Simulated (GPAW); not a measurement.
Entries from a set of simulations; values are calculated unless marked as measured. Some values are withheld and marked by numbers in brackets.

Screening of a field by 1T-HfO2 monolayer. The cell holds 3 atoms: 2 O and 1 Hf. Its edges and angles: a = 3.221 Å, b = 3.221 Å, c = 15.978 Å, α = 90.0°, β = 90.0°, γ = 120.0°. Vacuum lies along c. The calculation used GPAW, PAW setups; slab in vacuum (and 2 further levels or steps) in GPAW 26.7.0, with mode pw, cutoff 500 eV, PBE, k mesh (12, 12), fermi-dirac smearing, smearing width 0.05 eV, nbands 160, dipole on, probe 4.8 Å, vac 7 Å in one of its runs. The work function, both faces (Fermi level placed in the gap by the smearing) is 6.92 eV, the ionisation energy from the upper face (highest filled level on the mesh) is 7.98 eV and the electron affinity from the upper face (lowest empty Kohn-Sham level on the mesh) is 3.19 eV. The dipole along the normal is -1.2e-4 e Å, near the numerical noise and the induced dipole per field is [1]. The out-of-plane polarisability per area, α/(ε0 A) is 2.97 Å. It took 9 runs, 15 min in all on 1 thread of Arm Neoverse V2, shared host (the runs of this entry). The layer's cell and atoms come from the relaxation; spin-orbit coupling and temperature are left out.

Q: Give the missing entries.

[1] induced dipole per field (1T-HfO2 monolayer): 0.148 e Å per V/Å. The field induces 0.148 e Å per V/Å, a polarisable thickness α/(ε0 A) of 2.97 Å beside 1.98 Å between the outermost nuclei. A perfect conductor would give the distance between its two image planes; a dielectric of thickness t gives t(1 - 1/ε).

[Hosts, paths, dates, database ids (printed as entryN), source tags and the programs' standing remarks are cut or masked in the printed files.]
